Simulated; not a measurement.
# 2H-TaSeTe monolayer in a perpendicular field, part 2 of 4

What dipole does a perpendicular field induce in the 2H-TaSeTe monolayer? A positive field points along +c.

Plane-wave DFT, PBE-D3(BJ), built-in PAW (set soft_1); PAW set soft_1 (the session's first sound run).

So far. Step 2 (Relaxing the slab): The lattice constant a goes from 3.722 to 3.548 Å.

## 3. Single point, field 0

A sawtooth potential applies the field, turning back in the middle of the vacuum. With the dipole correction the typed value is the field outside the slab. The induced dipole is small, so the SCF threshold is tight.

The cell differs from the one that the last finished run ended in (c 38.407 → 21.508 Å).

File input.yaml:

```yaml
crystal:
  lattice:
    - [3.5476242598, 0.0, 0.0]
    - [-1.7738121299, 3.072332732, 0.0]
    - [0.0, 0.0, 21.5075431277]
  atoms:
    - { symbol: Te, position: [0.3333333333, 0.6666666667, 0.4184578381] }
    - { symbol: Ta, position: [0.0, 0.0, 0.5073792636] }
    - { symbol: Se, position: [0.3333333333, 0.6666666667, 0.5815421619] }
kpoints:
  mp_grid: { grid: [12, 12, 1] }
  band_path:
    path: [[0, 0, 0], [0.5, 0, 0], [0.33333333, 0.33333333, 0], [0, 0, 0]]
    npoints: 16
hamiltonian:
  xc: pbe
  dispersion: d3bj
  pseudopotentials: { kind: paw, paw: { folder: soft_1 } }
scf:
  occupations: { method: fermi_dirac, width: 0.05 }
  convergence: { dr2_threshold: 1.0e-10 }
efield:
  axis: 3
  dipole_correction: true
  ramp_position: 0.97
  ramp_width: 0.06
  amplitude: 0
output:
  dos: { projected: true, e_range: [-6, 5] }
  bader: true
  write_potential: true
  write_density: true
  volumetric_format: npy
  elf: true
```

Command:

```sh
> dft run input.yaml --threads 4 --pin off --max-ram 6144MiB --backend cpu --events-out ev --progress --plain --runs-dir out
```

Numbers of over 12 decimals in the logs are rounded to 6 here.

The program printed:

```text
[...]
Crystal: 3 atoms, lattice volume = 234.421 Å³
Basis set: ecut = 420 eV, 4529 PW (Γ)
Bands: 27, of which v1, the nominal top of the filled ones, is band 23 counted from 1 (22 counted from 0)
Symmetry: 6 space group operations
[...]
k-points: 19 of 144 (time reversal used)
[...]
SCF iter   1: F=—  HF=-22385.366681 eV  |F-HF|=—  |Δ(HF+E_count)|=         —  Δρ=1.75e-2  dr2=1.25e0  ethr=2.73e-3  p=-0.000 e·Å  D=-1.83e-7 V/Å  ΔV_dip=0.00 eV  dr2_dipole=5.71e-2  V_vac-E_F(+/−)=6.13/6.13 eV  ⟨swp⟩=1.0  Hψ=3358  notcnv=0
efield: sawtooth ramp at fractional position 0.9700 (set: `efield.ramp_position`, or a place that a band, a saddle search or an elastic batch's reference lends), width 0.0600; the density the first Hamiltonian is built on has a dipole p = -0.000 e·Å; the dipole correction subtracts the counter field D = -1.83e-7 V/Å, which shifts the + side's vacuum level by +0.00 eV against the − side's; the planar-averaged density in the ramp window peaks in size at 4.4e-6 e/Å³
[...]
SCF iter   2: F=—  HF=-22385.210973 eV  |F-HF|=—  |Δ(HF+E_count)|=   1.56e-1  Δρ=1.01e-2  dr2=9.22e-1  ethr=2.73e-3  p=-0.056 e·Å  D=-4.29e-2 V/Å  ΔV_dip=0.92 eV  dr2_dipole=4.81e-2  V_vac-E_F(+/−)=4.77/3.85 eV  ⟨swp⟩=4.3  Hψ=1097  notcnv=0
[...]
SCF iter  12: F=-22385.070647 eV  HF=-22385.070647 eV  |F-HF|=8.73e-11  |Δ(HF+E_count)|=  9.53e-10  Δρ=1.24e-7  dr2=4.81e-11  ethr=1.00e-12  p=-0.015 e·Å  D=-1.16e-2 V/Å  ΔV_dip=0.25 eV  dr2_dipole=4.16e-13  V_vac-E_F(+/−)=5.11/4.86 eV  ⟨swp⟩=4.4  Hψ=1561  notcnv=0
SCF 1 converged in 12 iterations: F = -22385.070647 eV  dr2 = 4.81e-11
[...]
NSCF: frozen V_eff on 49 k-points
efield: sawtooth ramp at fractional position 0.9700 (kept from the solve that this one continues, or follows in the run), width 0.0600; the density the first Hamiltonian is built on has a dipole p = -0.015 e·Å; the dipole correction subtracts the counter field D = -1.16e-2 V/Å, which shifts the + side's vacuum level by +0.25 eV against the − side's; the planar-averaged density in the ramp window peaks in size at 4.4e-6 e/Å³
WARN: The output density's exchange-correlation potential varies sharply where the density is thin. Do not read a vacuum level from v_tot or v_xc, or from such a field of the output density. On a cell that repeats whose density bears no net charge and no dipole along the vacuum's axis use v_es (v_loc + v_h of the components); under efield.dipole_correction with no amplitude use v_es + v_field, which holds any externa [...]
SCF converged after 12 iterations
Free energy (F): -22385.070647 eV
[...]
Internal energy: -22385.045358 eV  (E = F + TS)
E sigma→0 (E₀):  -22385.058003 eV
Entropy (-TS):   -0.025290 eV (-8.430 meV/atom)
Fermi energy:    0.095561 eV
Dipole field:    D = -0.011563 V/Å  (p = -0.014979 e·Å, saw-weighted, corrected)
Work function:   Φ+ = 5.1060 eV   Φ− = 4.8573 eV
Levels:          The Fermi level and band energies are counted from a zero that moves with the ramp; work functions are not
[...]
--- Band table (eV; the first three rows and the last of 19) ---
  k-point 0: bands = [... 19 lower, -1.7905, -0.3145, -0.3145, 0.6432, 3.1559, 3.1559, 3.5865, 3.5865]
  k-point 1: bands = [... 19 lower, -1.7332, -0.5157, -0.4291, 0.5936, 2.9590, 3.1524, 3.2242, 3.5539]
  k-point 2: bands = [... 19 lower, -1.9087, -0.9591, -0.6313, 0.3572, 2.5108, 2.9688, 3.0442, 3.8267]
  k-point 18: bands = [... 19 lower, -3.1435, -2.8231, -1.5581, 0.5931, 1.9683, 3.1880, 3.8445, 5.0739]
--- Bader charges: 3 sites ---
  site symbol  charge [e]  shift [e]
     0     Te     -0.5606     0.0011
     1     Ta      1.3595     0.0047
     2     Se     -0.7989     0.0036
  estimated error of the sums over rays = 8.6e-4 e
```

Wall time 14 s (4 threads of Arm Neoverse V1, shared host); peak memory 0.58 GiB; 54 s of CPU time.

Numbers from this step:

- energy at zero smearing: -22385.0580 eV
- work function, upper face: 5.106 eV
- work function, lower face: 4.857 eV
- dipole along the normal: -0.01498 e·Å
- step between the vacuum levels: 0.2487 eV

Running mean over a fixed 2.5 Å (it still follows the layers) of the planar mean; the ramp of the sawtooth is left out. The electron's electrostatic potential energy less the Fermi level by z:

```
z (Å)  electron's electrostatic potential energy less the Fermi level (eV)
  3.0                                                                 4.86
  3.5                                                                 4.86
  4.0                                                                 4.86
  4.5                                                                 4.86
  5.0                                                                 4.85
  5.5                                                                 4.84
  6.0                                                                 4.79
  6.5                                                                 4.56
  7.0                                                                 3.65
  7.5                                                                 1.53
  8.0                                                               -0.643
  8.5                                                                -2.87
  9.0                                                                -4.54
  9.5                                                                -6.59
 10.0                                                                -7.92
 10.5                                                                -8.22
 11.0                                                                -7.78
 11.5                                                                -7.35
 12.0                                                                -5.78
 12.5                                                                -2.82
 13.0                                                               -0.306
 13.5                                                                 1.60
 14.0                                                                 3.09
 14.5                                                                 4.40
 15.0                                                                 4.95
 15.5                                                                 5.07
 16.0                                                                 5.10
 16.5                                                                 5.10
 17.0                                                                 5.11
 17.5                                                                 5.11
 18.0                                                                 5.11
 18.5                                                                 5.11
```

The density of states has structure finer than the step of the table below, so its rows give means over 0.25 eV, whole bins alone (the curve runs from -6 to 1.99 eV). Peaks (eV: height): -4.370: 4.50, -3.960: 4.78, -3.520: 7.68, -2.860: 4.18, -2.060: 5.46, -1.560: 10.5, -0.020: 4.89.

The density of states by energy, zero at the Fermi level; means over each step:

energy (eV), density of states (states/eV a cell) and a bar:
```
    -5.75        0.0 
    -5.50        0.7 ####
    -5.25        1.5 ########
    -5.00        2.0 ############
    -4.75        2.1 ############
    -4.50        2.7 ################
    -4.25        2.0 ###########
    -4.00        2.8 ################
    -3.75        1.6 #########
    -3.50        4.2 ########################
    -3.25        1.2 #######
    -3.00        1.8 ##########
    -2.75        3.2 ##################
    -2.50        3.3 ###################
    -2.25        2.3 #############
    -2.00        2.2 #############
    -1.75        1.4 ########
    -1.50        5.2 ##############################
    -1.25        2.7 ###############
    -1.00        2.0 ###########
    -0.75        2.2 #############
    -0.50        1.2 #######
    -0.25        1.6 #########
     0.00        3.4 ###################
     0.25        1.7 ##########
     0.50        0.7 ####
     0.75        0.0
```

Projected DOS per atom over height of the atomic layer and energy from the Fermi level. Layers: Te Ta Se from below.

Values in states/eV, 22 rows by 3 columns, each cell a mean:
```
0.00 0.05 0.00
0.00 0.00 0.00
0.00 0.00 0.00
0.00 0.02 0.01
0.10 0.93 0.21
0.37 2.15 0.45
0.18 0.89 0.22
0.91 0.85 0.19
1.08 0.60 0.38
2.13 0.77 1.37
0.65 0.38 0.48
0.61 0.95 1.02
0.72 1.09 1.37
0.70 0.57 1.09
0.45 0.39 0.56
0.97 0.96 1.52
0.76 0.61 0.92
0.86 0.72 0.95
0.58 0.72 0.85
0.54 0.56 0.65
0.29 0.26 0.29
0.00 0.00 0.00
```
Columns: height of the atomic layer (Å) from 9 to 12.5 (not evenly spaced); rows upwards: energy from the Fermi level (eV) from -5.96 to 1.96.

Electronic bands along the path, in eV, zero at the Fermi level:

```
  point  band 19  band 20  band 21  band 22  band 23  band 24  band 25  band 26
      Γ    -2.07    -1.89    -0.41    -0.41     0.55     3.06     3.06     3.49
halfway    -2.76    -2.09    -1.38    -0.79    -0.16     2.23     2.71     3.13
      M    -3.53    -2.51    -1.57    -0.59    -0.46     2.78     2.90     3.43
halfway    -3.45    -2.84    -2.25    -1.57     0.15     2.45     3.18     3.59
      K    -3.82    -3.24    -2.92    -1.65     0.50     1.87     3.09     3.75
halfway    -2.92    -2.59    -1.56    -1.05    -0.01     2.00     2.72     3.01
      Γ    -2.07    -1.89    -0.41    -0.41     0.55     3.06     3.06     3.49
```

ELF in the ca plane at fractional y = 0.667, with atoms of Te and Se within 0.2 Å of it. It is the smooth field of the valence electrons, not physical close to the nuclei.

Ten even steps from '0' (0.00) to '9' (0.88), each cell a mean:
```
00000000000000001234443112123332100000000000
00000000000000000112332122112210000000000000
00000000000000124555664211246665310000000000
00000000000002478865567422578888863100000000
00000000000024799741135523686579986310000000
00000000000125899620024423663149997410000000
00000000000025899620024523674269996410000000
00000000000013689753346522688889975200000000
00000000000001256766666311367887641000000000
```
Columns run along c (16.0 Å, from fractional 0.09 to 0.83 of the cell), rows up along a (3.5 Å). Atoms in or near the plane, at fractional coordinates: Te at (0.42, 0.33), Se at (0.58, 0.33).

Electrostatic potential energy in the ca plane at fractional y = 0.667, with atoms of Te and Se within 0.2 Å of it. With pseudopotentials it is smooth inside the atoms' cores, unlike the true potential.

Values in eV, 5 rows by 16 columns, each cell a mean:
```
  5   5   5   5   4   2  -2 -10  -1   3   5   5   5   5   5   5
  5   5   5   5   2  -6  -2  -6  -3   0   4   5   5   5   5   5
  5   5   5   4  -9 -15 -12   0 -11 -11   3   5   5   5   5   5
  5   5   5   4 -11  -4 -14   1  -9  -8   2   5   5   5   5   5
  5   5   5   5  -2 -16  -5  -3  -7  -7   4   5   5   5   5   5
```
Columns run along c (16.0 Å, from fractional 0.17 to 0.92 of the cell; values clipped at the 3rd and 97th percentile), rows up along a (3.5 Å). Atoms in or near the plane, at fractional coordinates: Te at (0.42, 0.33), Se at (0.58, 0.33).

Valence density in the ca plane at fractional y = 0.667, with atoms of Te and Se within 0.2 Å of it. It is the smooth field of the valence electrons, not physical close to the nuclei.

Ten steps, logarithmic in the rise over the least value, from '0' (0 e/Å³) to '9' (45 e/Å³), each cell a mean:
```
00000000000000000000000011100000000000000000
00000000000000000000000011100000000000000000
00000000000000000001110011111000000000000000
00000000000000000112211100111211000000000000
00000000000000000135531100124542100000000000
00000000000000001257752100137972100000000000
00000000000000001247642100126862100000000000
00000000000000000123321100112321000000000000
00000000000000000011111000111110000000000000
```
Columns run along c (16.0 Å, from fractional 0.09 to 0.83 of the cell), rows up along a (3.5 Å). Atoms in or near the plane, at fractional coordinates: Te at (0.42, 0.33), Se at (0.58, 0.33).

The work function of the upper face is 5.11 eV.

## 4. Single point, field 0.1 V/Å

input.yaml: that of step 3 with these lines changed.

```diff
@@ -24,8 +24,6 @@
   dipole_correction: true
-  ramp_position: 0.97
-  ramp_width: 0.06
-  amplitude: 0
+  ramp_position: 0.9489
+  ramp_width: 0.0939
+  amplitude: 0.1
 output:
-  dos: { projected: true, e_range: [-6, 5] }
-  bader: true
   write_potential: true
@@ -33,2 +31 @@
   volumetric_format: npy
-  elf: true
```

The program printed:

```text
[...]
Crystal: 3 atoms, lattice volume = 234.421 Å³
Basis set: ecut = 420 eV, 4529 PW (Γ)
Bands: 27, of which v1, the nominal top of the filled ones, is band 23 counted from 1 (22 counted from 0)
Symmetry: 6 space group operations
[...]
k-points: 19 of 144 (time reversal used)
[...]
--- Band table (eV; the first three rows and the last of 19) ---
  k-point 0: bands = [... 19 lower, -1.7991, -0.3177, -0.3177, 0.6494, 3.1574, 3.1574, 3.5798, 3.5798]
  k-point 1: bands = [... 19 lower, -1.7402, -0.5205, -0.4327, 0.5990, 2.9634, 3.1428, 3.2257, 3.5474]
  k-point 2: bands = [... 19 lower, -1.9065, -0.9667, -0.6360, 0.3601, 2.5023, 2.9778, 3.0423, 3.8237]
  k-point 18: bands = [... 19 lower, -3.1425, -2.8250, -1.5629, 0.5899, 1.9670, 3.1836, 3.8412, 5.0702]
[key lines of the parts left out:]
SCF converged after 12 iterations
Free energy (F): -22385.070935 eV
Fermi energy:    0.095092 eV
Dipole field:    D = 0.016001 V/Å  (p = 0.020729 e·Å, saw-weighted, corrected)
```

Wall time 7.4 s (4 threads); peak memory 0.54 GiB; 28 s of CPU time.

The dipole is 0.0207 e·Å, 0.0357 e·Å from its value without field.

## 5. Atoms held, field -0.1 V/Å

input.yaml: that of step 4 with these lines changed.

```diff
@@ -26,3 +26,3 @@
   ramp_width: 0.0939
-  amplitude: 0.1
+  amplitude: -0.1
 output:
```

The program printed:

```text
[...]
Crystal: 3 atoms, lattice volume = 234.421 Å³
Basis set: ecut = 420 eV, 4529 PW (Γ)
Bands: 27, of which v1, the nominal top of the filled ones, is band 23 counted from 1 (22 counted from 0)
Symmetry: 6 space group operations
[...]
k-points: 19 of 144 (time reversal used)
[...]
--- Band table (eV; the first three rows and the last of 19) ---
  k-point 0: bands = [... 19 lower, -1.7810, -0.3102, -0.3102, 0.6380, 3.1555, 3.1555, 3.5942, 3.5942]
  k-point 1: bands = [... 19 lower, -1.7253, -0.5099, -0.4244, 0.5893, 2.9542, 3.1621, 3.2238, 3.5615]
  k-point 2: bands = [... 19 lower, -1.9099, -0.9505, -0.6256, 0.3554, 2.5192, 2.9603, 3.0471, 3.8309]
  k-point 18: bands = [... 19 lower, -3.1436, -2.8201, -1.5521, 0.5974, 1.9707, 3.1934, 3.8488, 5.0785]
[key lines of the parts left out:]
SCF converged after 12 iterations
Free energy (F): -22385.073930 eV
Fermi energy:    0.097131 eV
Dipole field:    D = -0.039116 V/Å  (p = -0.050674 e·Å, saw-weighted, corrected)
```

The job ended after 7.4 s (4 threads; peak memory 0.53 GiB; 28 s of CPU time).

The dipole is -0.0507 e·Å, -0.0357 e·Å from its value without field.

## 6. Single point, field 0.2 V/Å

input.yaml: that of step 5 with these lines changed.

```diff
@@ -26,3 +26,3 @@
   ramp_width: 0.0939
-  amplitude: -0.1
+  amplitude: 0.2
 output:
```

The program printed:

```text
[...]
Crystal: 3 atoms, lattice volume = 234.421 Å³
Basis set: ecut = 420 eV, 4529 PW (Γ)
Bands: 27, of which v1, the nominal top of the filled ones, is band 23 counted from 1 (22 counted from 0)
Symmetry: 6 space group operations
[...]
k-points: 19 of 144 (time reversal used)
[...]
--- Band table (eV; the first three rows and the last of 19) ---
  k-point 0: bands = [... 19 lower, -1.8098, -0.3230, -0.3230, 0.6534, 3.1568, 3.1568, 3.5712, 3.5712]
  k-point 1: bands = [... 19 lower, -1.7493, -0.5273, -0.4384, 0.6023, 2.9643, 3.1296, 3.2251, 3.5389]
  k-point 2: bands = [... 19 lower, -1.9063, -0.9764, -0.6427, 0.3611, 2.4903, 2.9843, 3.0385, 3.8188]
  k-point 18: bands = [... 19 lower, -3.1436, -2.8288, -1.5695, 0.5846, 1.9636, 3.1771, 3.8357, 5.0644]
[key lines of the parts left out:]
SCF converged after 12 iterations
Free energy (F): -22385.074794 eV
Fermi energy:    0.092614 eV
Dipole field:    D = 0.043587 V/Å  (p = 0.056466 e·Å, saw-weighted, corrected)
```

Wall time 7.6 s (4 threads); peak memory 0.54 GiB; 29 s of CPU time.

The dipole is 0.0565 e·Å, 0.0714 e·Å from its value without field.

## 7. Atoms held, field -0.2 V/Å

input.yaml: that of step 6 with these lines changed.

```diff
@@ -26,3 +26,3 @@
   ramp_width: 0.0939
-  amplitude: 0.2
+  amplitude: -0.2
 output:
```

The program printed:

```text
[...]
Crystal: 3 atoms, lattice volume = 234.421 Å³
Basis set: ecut = 420 eV, 4529 PW (Γ)
Bands: 27, of which v1, the nominal top of the filled ones, is band 23 counted from 1 (22 counted from 0)
Symmetry: 6 space group operations
[...]
k-points: 19 of 144 (time reversal used)
[...]
--- Band table (eV; the first three rows and the last of 19) ---
  k-point 0: bands = [... 19 lower, -1.7737, -0.3079, -0.3079, 0.6305, 3.1531, 3.1531, 3.5999, 3.5999]
  k-point 1: bands = [... 19 lower, -1.7195, -0.5061, -0.4217, 0.5828, 2.9458, 3.1690, 3.2214, 3.5672]
  k-point 2: bands = [... 19 lower, -1.9131, -0.9440, -0.6218, 0.3516, 2.5243, 2.9492, 3.0479, 3.8331]
  k-point 18: bands = [... 19 lower, -3.1459, -2.8190, -1.5480, 0.5997, 1.9712, 3.1966, 3.8509, 5.0810]
[key lines of the parts left out:]
SCF converged after 12 iterations
Free energy (F): -22385.080782 eV
Fermi energy:    0.096708 eV
Dipole field:    D = -0.066664 V/Å  (p = -0.086363 e·Å, saw-weighted, corrected)
```

The job ended after 7.5 s (4 threads; peak memory 0.53 GiB).

The dipole is -0.0864 e·Å, -0.0714 e·Å from its value without field.

## 8. Atoms held, field 0.35 V/Å

input.yaml: that of step 7 with these lines changed.

```diff
@@ -24,6 +24,8 @@
   dipole_correction: true
-  ramp_position: 0.9489
-  ramp_width: 0.0939
-  amplitude: -0.2
+  ramp_position: 0.9216
+  ramp_width: 0.1484
+  amplitude: 0.35
 output:
+  dos: { projected: true, e_range: [-6, 5] }
+  bader: true
   write_potential: true
@@ -31 +33,2 @@
   volumetric_format: npy
+  elf: true
```

The program printed:

```text
[...]
Crystal: 3 atoms, lattice volume = 234.421 Å³
Basis set: ecut = 420 eV, 4529 PW (Γ)
Bands: 27, of which v1, the nominal top of the filled ones, is band 23 counted from 1 (22 counted from 0)
Symmetry: 6 space group operations
[...]
k-points: 19 of 144 (time reversal used)
[...]
k-point 2: bands = [... 19 lower, -1.9075, -0.9928, -0.6545, 0.3609, 2.4677, 2.9919, 3.0310, 3.8098]
  k-point 18: bands = [... 19 lower, -3.1471, -2.8360, -1.5807, 0.5751, 1.9569, 3.1654, 3.8256, 5.0537]
--- Bader charges: 3 sites ---
  site symbol  charge [e]  shift [e]
     0     Te     -0.5802     0.0012
     1     Ta      1.3601     0.0048
     2     Se     -0.7800     0.0036
  estimated error of the sums over rays = 8.2e-4 e
[key lines of the parts left out:]
SCF converged after 12 iterations
Free energy (F): -22385.087289 eV
Fermi energy:    0.087300 eV
Dipole field:    D = 0.085030 V/Å  (p = 0.110155 e·Å, saw-weighted, corrected)
```

The job ended after 14 s (4 threads; peak memory 0.56 GiB; 56 s of CPU time).

The dipole is 0.110 e·Å, 0.125 e·Å from its value without field.

(Part 2 of 4 ends here.)

[Logs are printed without paths, hosts, clocks, repeated set-up lines and the standing remarks that a program may print on its own settings, such as how far it seeks lower states.]

[Hosts, paths, dates, database ids (printed as entryN), source tags and the programs' standing remarks are cut or masked in the printed files.]

[Maps of the electrostatic potential energy from the program leave out the sawtooth potential of an applied field or a dipole correction, so their vacuum need not be flat; planar profiles and work functions include it.]

[The density of states shown here was stored with 400 of the rows of the run's finer table, so its peaks can read low, often by over a quarter, or be missed, and its means over a window can be off by a tenth or more.]
